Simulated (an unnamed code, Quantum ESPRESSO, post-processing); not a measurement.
# Thickness dependence of 2H-CrSe2, part 3 of 8

Aim: screening, gap and ionisation potential of 2H-CrSe2 against the number of layers.

Quantum ESPRESSO 7.5; plane-wave DFT, PBE, GBRV ultrasoft pseudopotentials; geometry by the unnamed code with PAW datasets.

So far. Step 3 (SCF with pw.x, 1 layer: no field): The run needed 14 iterations to bring the estimated error under 1e-09 Ry; the largest force on any atom, held or free, is 0.01 eV/Å. Step 6 (Potential by pp.x, 1 layer): The slope in the vacuum is 0.100 eV/Å for an applied 0.10 V/Å, as it should be.

### Step 7. Band structure, 1 layer: no field

A bands run reads the converged density and follows the path given under K_POINTS.

Contents of n1.f0.bands.in:

```
&control
  prefix = 'n1.f0.bands'
  outdir = './out'
  pseudo_dir = './pseudo'
  calculation = 'bands'
  tefield = .true.
  dipfield = .true.
/
&system
  ibrav = 0
  nat = 3
  ntyp = 2
  ecutwfc = 40
  ecutrho = 200
  occupations = 'smearing'
  smearing = 'fd'
  degauss = 0.004
  edir = 3
  emaxpos = 0.97
  eopreg = 0.04
  eamp = 0.0
  nbnd = 17
/
&electrons
  conv_thr = 1e-07
  mixing_beta = 0.4
  electron_maxstep = 120
  mixing_mode = 'local-TF'
/
ATOMIC_SPECIES
  Se  78.9710  se_pbe_v1.uspp.F.UPF
  Cr  51.9961  cr_pbe_v1.5.uspp.F.UPF
CELL_PARAMETERS angstrom
  3.20971282077087 -0.00000000000000 0.00000000000000
  -1.60485641038543 2.77969284164018 -0.00000000000000
  0.00000000000000 -0.00000000000000 20.26872513370000
ATOMIC_POSITIONS crystal
  Se  0.333333333333 0.666666666667 0.422520503223
  Cr  0.000000000000 -0.000000000000 0.500000081631
  Se  0.333333333333 0.666666666667 0.577479415146
K_POINTS crystal_b
4
  0.0000000000 0.0000000000 0.0000000000 12
  0.5000000000 0.0000000000 0.0000000000 12
  0.3333333333 0.3333333333 0.0000000000 12
  0.0000000000 0.0000000000 0.0000000000 1
```

Command:

```console
> cp -r out/n1.f0.save out/n1.f0.bands.save
> cp out/n1.f0.xml out/n1.f0.bands.xml
> OMP_NUM_THREADS=1 mpirun -n 4 pw.x -nk 4 -in n1.f0.bands.in > n1.f0.bands.out
```

What it wrote:

```text
[banner, memory and clock lines left out]
Program PWSCF v.7.5 starts

          URL

     Presently no symmetry can be used with electric field

     Atomic positions and unit cell read from directory:
     ./out/n1.f0.bands.save/

     G-vector sticks info

     bravais-lattice index     =            0
     lattice parameter (alat)  =       6.0655  a.u.
     unit-cell volume          =    1220.3545 (a.u.)^3
     number of atoms/cell      =            3
     number of atomic types    =            2
     number of electrons       =        26.00
     number of Kohn-Sham states=           17
     kinetic-energy cutoff     =      40.0000  Ry
     charge density cutoff     =     200.0000  Ry
     Exchange-correlation=  SLA  PW   PBX  PBC
                           (   1   4   3   4   0   0   0)

     celldm(1)=   6.065478  celldm(2)=   0.000000  celldm(3)=   0.000000
     celldm(4)=   0.000000  celldm(5)=   0.000000  celldm(6)=   0.000000

     crystal axes: (cart. coord. in units of alat)
               a(1) = (   1.000000  -0.000000   0.000000 )
               a(2) = (  -0.500000   0.866025  -0.000000 )
               a(3) = (   0.000000  -0.000000   6.314810 )

     reciprocal axes: (cart. coord. in units 2 pi/alat)
               b(1) = (  1.000000  0.577350  0.000000 )
               b(2) = (  0.000000  1.154701  0.000000 )
               b(3) = (  0.000000  0.000000  0.158358 )

     PseudoPot. # 1 for Se read from file:
     ./pseudo/se_pbe_v1.uspp.F.UPF
     Pseudo is Ultrasoft + core correction, Zval =  6.0
     Generated by new atomic code, or converted to UPF format
     Using radial grid of  877 points,  6 beta functions with:
                l(1) =   0
                l(2) =   0
                l(3) =   1
                l(4) =   1
                l(5) =   2
                l(6) =   2
     Q(r) pseudized with  8 coefficients,  rinner =    1.300   1.300   1.300
                                                       1.300   1.300

     PseudoPot. # 2 for Cr read from file:
     ./pseudo/cr_pbe_v1.5.uspp.F.UPF
     Pseudo is Ultrasoft + core correction, Zval = 14.0
     Generated by new atomic code, or converted to UPF format
     Using radial grid of  857 points,  6 beta functions with:
                l(1) =   0
                l(2) =   0
                l(3) =   1
                l(4) =   1
                l(5) =   2
                l(6) =   2
     Q(r) pseudized with  8 coefficients,  rinner =    0.950   0.950   0.950
                                                       0.950   0.950

     atomic species   valence    mass     pseudopotential
     Se                6.00    78.97100     Se( 1.00)
     Cr               14.00    51.99610     Cr( 1.00)

     No symmetry found

   Cartesian axes

     site n.     atom                  positions (alat units)
         1        Se     tau(   1) = (  -0.0000000   0.5773503   2.6681365  )
         2        Cr     tau(   2) = (   0.0000000  -0.0000000   3.1574053  )
         3        Se     tau(   3) = (  -0.0000000   0.5773503   3.6466725  )

     number of k points=    37  Fermi-Dirac smearing, width (Ry)=  0.0040
                       cart. coord. in units 2pi/alat
        k(    1) = (   0.0000000   0.0000000   0.0000000), wk =   0.0540541
        k(    2) = (   0.0416667   0.0240563   0.0000000), wk =   0.0540541
        k(    3) = (   0.0833333   0.0481125   0.0000000), wk =   0.0540541
        k(    4) = (   0.1250000   0.0721688   0.0000000), wk =   0.0540541
        k(    5) = (   0.1666667   0.0962250   0.0000000), wk =   0.0540541
        k(    6) = (   0.2083333   0.1202813   0.0000000), wk =   0.0540541
        k(    7) = (   0.2500000   0.1443376   0.0000000), wk =   0.0540541
        k(    8) = (   0.2916667   0.1683938   0.0000000), wk =   0.0540541
        k(    9) = (   0.3333333   0.1924501   0.0000000), wk =   0.0540541
        k(   10) = (   0.3750000   0.2165064   0.0000000), wk =   0.0540541
        k(   11) = (   0.4166667   0.2405626   0.0000000), wk =   0.0540541
        k(   12) = (   0.4583333   0.2646189   0.0000000), wk =   0.0540541
        k(   13) = (   0.5000000   0.2886751   0.0000000), wk =   0.0540541
        k(   14) = (   0.4861111   0.3127314   0.0000000), wk =   0.0540541
        k(   15) = (   0.4722222   0.3367877   0.0000000), wk =   0.0540541
        k(   16) = (   0.4583333   0.3608439   0.0000000), wk =   0.0540541
        k(   17) = (   0.4444444   0.3849002   0.0000000), wk =   0.0540541
        k(   18) = (   0.4305556   0.4089564   0.0000000), wk =   0.0540541
        k(   19) = (   0.4166667   0.4330127   0.0000000), wk =   0.0540541
        k(   20) = (   0.4027778   0.4570690   0.0000000), wk =   0.0540541
        k(   21) = (   0.3888889   0.4811252   0.0000000), wk =   0.0540541
        k(   22) = (   0.3750000   0.5051815   0.0000000), wk =   0.0540541
        k(   23) = (   0.3611111   0.5292377   0.0000000), wk =   0.0540541
        k(   24) = (   0.3472222   0.5532940   0.0000000), wk =   0.0540541
        k(   25) = (   0.3333333   0.5773503   0.0000000), wk =   0.0540541
        k(   26) = (   0.3055556   0.5292377   0.0000000), wk =   0.0540541
        k(   27) = (   0.2777778   0.4811252   0.0000000), wk =   0.0540541
        k(   28) = (   0.2500000   0.4330127   0.0000000), wk =   0.0540541
        k(   29) = (   0.2222222   0.3849002   0.0000000), wk =   0.0540541
        k(   30) = (   0.1944444   0.3367877   0.0000000), wk =   0.0540541
        k(   31) = (   0.1666667   0.2886751   0.0000000), wk =   0.0540541
        k(   32) = (   0.1388889   0.2405626   0.0000000), wk =   0.0540541
        k(   33) = (   0.1111111   0.1924501   0.0000000), wk =   0.0540541
        k(   34) = (   0.0833333   0.1443376   0.0000000), wk =   0.0540541
        k(   35) = (   0.0555556   0.0962250   0.0000000), wk =   0.0540541
        k(   36) = (   0.0277778   0.0481125   0.0000000), wk =   0.0540541
        k(   37) = (   0.0000000   0.0000000   0.0000000), wk =   0.0540541

     Dense  grid:    58379 G-vectors     FFT dimensions: (  27,  27, 180)

     Smooth grid:    41627 G-vectors     FFT dimensions: (  25,  25, 160)

     Check: negative core charge=   -0.000001

     The potential is recalculated from file :
     ./out/n1.f0.bands.save/charge-density

     negative rho (up, down):  3.481E-03 0.000E+00

     Adding external electric field

     Computed dipole along edir(3) :
        Dipole               -0.0000 Ry au,         -0.0000 Debye
        Dipole field         -0.0000 Ry au,

        Potential amp.        0.0000 Ry
        Total length         36.7702 bohr

     Starting wfcs are   18 randomized atomic wfcs

     Band Structure Calculation
[...]
-2.4338  -2.3577  -1.6416  -1.6065  -0.9154   1.9713   2.0818   2.1032
     2.1761

          k = 0.0833 0.0481 0.0000 (  5171 PWs)   bands (ev):

   -72.2683 -43.6408 -43.5932 -43.5893 -15.3223 -14.2666  -6.0927  -2.6985
    -2.6185  -2.3167  -1.7294  -1.6085  -0.9310   1.6758   1.7394   2.0392
     2.1358

          k = 0.1250 0.0722 0.0000 (  5169 PWs)   bands (ev):

   -72.2678 -43.6397 -43.5992 -43.5907 -15.1998 -14.1695  -5.9636  -2.9193
    -2.8251  -2.2506  -1.8627  -1.6516  -0.9674   1.3412   1.3446   1.8361
     2.1816

          k = 0.1667 0.0962 0.0000 (  5197 PWs)   bands (ev):

   -72.2670 -43.6382 -43.6070 -43.5926 -15.0329 -14.0373  -5.7916  -3.3229
    -3.0185  -2.1626  -2.0261  -1.7626  -1.0364   0.9887   1.1080   1.5935
     2.2317

          k = 0.2083 0.1203 0.0000 (  5203 PWs)   bands (ev):

   -72.2662 -43.6364 -43.6161 -43.5947 -14.8269 -13.8744  -5.5879  -3.8052
    -3.3072  -2.2039  -2.0573  -1.9200  -1.1422   0.7337   1.0301   1.3359
     2.2789

          k = 0.2500 0.1443 0.0000 (  5209 PWs)   bands (ev):

   -72.2653 -43.6346 -43.6258 -43.5971 -14.5891 -13.6871  -5.3763  -4.3250
    -3.7018  -2.3824  -2.0661  -1.9407  -1.2703   0.5822   1.0828   1.0983
     2.3189

          k = 0.2917 0.1684 0.0000 (  5214 PWs)   bands (ev):

   -72.2644 -43.6356 -43.6327 -43.5994 -14.3303 -13.4845  -5.2628  -4.7568
    -4.1674  -2.5501  -2.1693  -1.8197  -1.3902   0.5100   0.8491   1.2656
     2.3498

          k = 0.3333 0.1925 0.0000 (  5230 PWs)   bands (ev):

   -72.2635 -43.6446 -43.6310 -43.6016 -14.0654 -13.2787  -5.5767  -4.7540
    -4.6448  -2.6981  -2.2322  -1.7026  -1.4724   0.4855   0.6450   1.4859
     2.3720

          k = 0.3750 0.2165 0.0000 (  5226 PWs)   bands (ev):

   -72.2628 -43.6524 -43.6295 -43.6034 -13.8143 -13.0859  -6.0245  -5.0789
    -4.5928  -2.8195  -2.2673  -1.5981  -1.5013   0.4785   0.4838   1.7194
     2.3868

          k = 0.4167 0.2406 0.0000 (  5228 PWs)   bands (ev):

   -72.2623 -43.6583 -43.6283 -43.6048 -13.6029 -12.9255  -6.4004  -5.4254
    -4.4568  -2.9095  -2.2852  -1.5150  -1.4833   0.3550   0.4890   1.9285
     2.3958

          k = 0.4583 0.2646 0.0000 (  5218 PWs)   bands (ev):

   -72.2619 -43.6620 -43.6276 -43.6057 -13.4596 -12.8182  -6.6482  -5.6493
    -4.3727  -2.9648  -2.2931  -1.4613  -1.4469   0.2790   0.4932   2.0755
     2.4005

          k = 0.5000 0.2887 0.0000 (  5224 PWs)   bands (ev):

   -72.2618 -43.6633 -43.6274 -43.6060 -13.4086 -12.7803  -6.7348  -5.7268
    -4.3448  -2.9834  -2.2953  -1.4427  -1.4290   0.2533   0.4945   2.1287
     2.4019

          k = 0.4861 0.3127 0.0000 (  5220 PWs)   bands (ev):

   -72.2618 -43.6631 -43.6273 -43.6064 -13.4046 -12.7767  -6.7244  -5.7216
    -4.3421  -3.0021  -2.2938  -1.6387  -1.2824   0.2570   0.4978   2.1314
     2.3551

          k = 0.4722 0.3368 0.0000 (  5238 PWs)   bands (ev):

   -72.2617 -43.6626 -43.6273 -43.6075 -13.3924 -12.7662  -6.6931  -5.7061
    -4.3345  -3.0566  -2.2903  -1.8924  -1.1708   0.2652   0.5102   2.1251
     2.2433

          k = 0.4583 0.3608 0.0000 (  5228 PWs)   bands (ev):

   -72.2617 -43.6617 -43.6271 -43.6092 -13.3727 -12.7491  -6.6410  -5.6808
    -4.3224  -3.1429  -2.2871  -2.1918  -1.0901   0.2710   0.5368   2.0042
     2.2040

          k = 0.4444 0.3849 0.0000 (  5210 PWs)   bands (ev):

   -72.2616 -43.6605 -43.6270 -43.6115 -13.3463 -12.7262  -6.5685  -5.6467
    -4.3071  -3.2559  -2.5263  -2.2862  -1.0297   0.2669   0.5822   1.8087
     2.2287

          k = 0.4306 0.4090 0.0000 (  5230 PWs)   bands (ev):

   -72.2615 -43.6590 -43.6268 -43.6143 -13.3142 -12.6986  -6.4759  -5.6051
    -4.2907  -3.3894  -2.8824  -2.2891  -0.9807   0.2506   0.6459   1.6128
     2.2655

          k = 0.4167 0.4330 0.0000 (  5226 PWs)   bands (ev):

   -72.2614 -43.6572 -43.6265 -43.6176 -13.2781 -12.6675  -6.3637  -5.5582
    -4.2774  -3.5360  -3.2446  -2.2962  -0.9368   0.2233   0.7231   1.4365
     2.3070

          k = 0.4028 0.4571 0.0000 (  5250 PWs)   bands (ev):

   -72.2613 -43.6551 -43.6263 -43.6212 -13.2397 -12.6348  -6.2324  -5.5088
    -4.2776  -3.6870  -3.5922  -2.3070  -0.8942   0.1878   0.8075   1.2890
     2.3496

          k = 0.3889 0.4811 0.0000 (  5250 PWs)   bands (ev):

   -72.2612 -43.6529 -43.6261 -43.6249 -13.2015 -12.6025  -6.0831  -5.4609
    -4.3275  -3.8803  -3.8322  -2.3203  -0.8514   0.1470   0.8926   1.1736
     2.3902

          k = 0.3750 0.5052 0.0000 (  5254 PWs)   bands (ev):

   -72.2611 -43.6504 -43.6286 -43.6259 -13.1662 -12.5727  -5.9171  -5.4192
    -4.5035  -4.0246  -3.9601  -2.3343  -0.8093   0.1047   0.9716   1.0898
     2.4260

          k = 0.3611 0.5292 0.0000 (  5250 PWs)   bands (ev):

   -72.2610 -43.6480 -43.6321 -43.6257 -13.1368 -12.5482  -5.7371  -5.3888
    -4.7642  -4.0591  -4.0584  -2.3472  -0.7714   0.0659   1.0351   1.0370
     2.4543

          k = 0.3472 0.5533 0.0000 (  5246 PWs)   bands (ev):

   -72.2609 -43.6459 -43.6349 -43.6256 -13.1167 -12.5315  -5.5525  -5.3726
    -5.0163  -4.1203  -4.0618  -2.3565  -0.7434   0.0373   1.0056   1.0813
     2.4727

          k = 0.3333 0.5774 0.0000 (  5232 PWs)   bands (ev):

   -72.2609 -43.6449 -43.6361 -43.6256 -13.1092 -12.5254  -5.4343  -5.3687
    -5.1598  -4.1403  -4.0607  -2.3601  -0.7327   0.0264   0.9969   1.0972
     2.4792

          k = 0.3056 0.5292 0.0000 (  5258 PWs)   bands (ev):

   -72.2610 -43.6474 -43.6325 -43.6257 -13.1449 -12.5541  -5.6817  -5.3630
    -4.8006  -4.0751  -4.0743  -2.3420  -0.7782   0.0729   1.0221   1.0298
     2.4521

          k = 0.2778 0.4811 0.0000 (  5260 PWs)   bands (ev):

   -72.2613 -43.6497 -43.6264 -43.6263 -13.2619 -12.6467  -5.8410  -5.2895
    -4.3058  -4.1217  -3.9259  -2.2808  -0.8877   0.1867   0.8502   1.0711
     2.3764

          k = 0.2500 0.4330 0.0000 (  5248 PWs)   bands (ev):

   -72.2618 -43.6494 -43.6274 -43.6200 -13.4617 -12.8031  -5.8078  -5.0952
    -4.2647  -3.7485  -3.7452  -2.1745  -1.0072   0.3175   0.6318   1.1025
     2.2806

          k = 0.2222 0.3849 0.0000 (  5226 PWs)   bands (ev):

   -72.2625 -43.6462 -43.6288 -43.6138 -13.7273 -13.0105  -5.6030  -4.7706
    -4.4407  -3.5559  -3.2229  -2.0347  -1.1048   0.4358   0.4616   1.0795
     2.2110

          k = 0.1944 0.3368 0.0000 (  5204 PWs)   bands (ev):

   -72.2634 -43.6401 -43.6307 -43.6080 -14.0314 -13.2481  -5.3028  -4.6237
    -4.3382  -3.3586  -2.7459  -1.8843  -1.1765   0.4015   0.5513   0.9978
     2.1948

          k = 0.1667 0.2887 0.0000 (  5186 PWs)   bands (ev):

   -72.2644 -43.6328 -43.6317 -43.6028 -14.3452 -13.4943  -5.2069  -4.5298
    -3.8498  -3.1345  -2.3811  -1.7493  -1.2137   0.4710   0.7041   0.9031
     2.2142

          k = 0.1389 0.2406 0.0000 (  5198 PWs)   bands (ev):

   -72.2655 -43.6350 -43.6219 -43.5984 -14.6440 -13.7297  -5.4170  -4.0766
    -3.4035  -2.8351  -2.1931  -1.6499  -1.1803   0.6222   0.8642   0.9624
     2.2331

          k = 0.1111 0.1925 0.0000 (  5184 PWs)   bands (ev):

   -72.2665 -43.6371 -43.6118 -43.5947 -14.9094 -13.9394  -5.6671  -3.5574
    -3.0925  -2.4377  -2.1725  -1.5948  -1.0837   0.8524   0.9473   1.3114
     2.2275

          k = 0.0833 0.1443 0.0000 (  5192 PWs)   bands (ev):

   -72.2674 -43.6390 -43.6024 -43.5918 -15.1276 -14.1122  -5.8884  -3.0772
    -2.8819  -2.2313  -2.0585  -1.5794  -0.9925   1.1927   1.1937   1.6704
     2.1942

          k = 0.0556 0.0962 0.0000 (  5176 PWs)   bands (ev):

   -72.2682 -43.6405 -43.5947 -43.5897 -15.2894 -14.2405  -6.0578  -2.7293
    -2.6963  -2.3021  -1.7944  -1.5886  -0.9393   1.5680   1.6259   1.9678
     2.1471

          k = 0.0278 0.0481 0.0000 (  5165 PWs)   bands (ev):

   -72.2686 -43.6415 -43.5898 -43.5885 -15.3887 -14.3193  -6.1635  -2.6315
    -2.4543  -2.3533  -1.6535  -1.6039  -0.9169   1.9340   2.0390   2.1069
     2.1592

          k = 0.0000 0.0000 0.0000 (  5141 PWs)   bands (ev):

   -72.2688 -43.6418 -43.5881 -43.5881 -15.4222 -14.3459  -6.1994  -2.5974
    -2.3716  -2.3716  -1.6108  -1.6108  -0.9113   2.0913   2.0913   2.2246
     2.2246

     XML data file, pseudopotentials, collected wavefunctions

```

This step gave:

| Item | Value |
| --- | --- |
| dipole along the normal | 0 e·Å |
| valence top, on the run's zero | -0.7327 eV |
| conduction bottom, on the run's zero | 0.02637 eV |
| gap by band count | 0.7590 eV |

Band numbers count within the set of bands kept for display. Electronic bands along the path, in eV, zero at the highest filled level of the SCF mesh; v1 is the highest filled band, c1 the lowest empty one:

```tsv
point	v4	v3	v2	v1	c1	c2	c3	c4
Γ	-1.64	-0.88	-0.88	-0.18	2.82	2.82	2.96	2.96
halfway	-1.65	-1.33	-1.21	-0.54	1.31	1.82	1.83	3.05
M	-2.25	-1.56	-0.71	-0.70	0.99	1.23	2.86	3.13
halfway	-2.80	-2.51	-1.56	-0.20	0.96	1.46	2.17	3.04
K	-3.41	-3.33	-1.63	0.00	0.76	1.73	1.83	3.21
halfway	-2.40	-1.65	-1.02	-0.48	1.20	1.44	1.64	2.95
Γ	-1.64	-0.88	-0.88	-0.18	2.82	2.82	2.96	2.96
```

Along this path the valence top lies at K and the conduction bottom at K.

### Step 8. Polarisability from the dipole between 0 and 0.1 V/A, 1 layer

Read from the output:

```
change of slope in the vacuum : 0.09999 eV/Å
polarisability a cell         : 3.889 Å³
sheet polarisability 4πα/A    : 5.477 Å
```

The change of the potential energy, second field less first by z:

```tsv
z (Å)	change of the potential energy, second field less first (eV)
0	-0.369
1	-0.639
2	-0.539
3	-0.439
4	-0.339
5	-0.239
6	-0.141
7	-0.0544
8	-0.0114
9	-0.00306
10	-7.9e-4
11	0.00288
12	0.00751
13	0.0375
14	0.117
15	0.214
16	0.313
17	0.413
18	0.513
19	0.613
20	0.0943
```

(Continued in part 4 of 8.)

[Logs are printed without paths, hosts, clocks, repeated set-up lines and the standing remarks that a program may print on its own settings, such as how far it seeks lower states.]

[Hosts, paths, dates, database ids (printed as entryN), source tags and the programs' standing remarks are cut or masked in the printed files.]

[Maps of the electrostatic potential energy from the unnamed code leave out the sawtooth potential of an applied field or a dipole correction, so their vacuum need not be flat; planar profiles and work functions include it.]
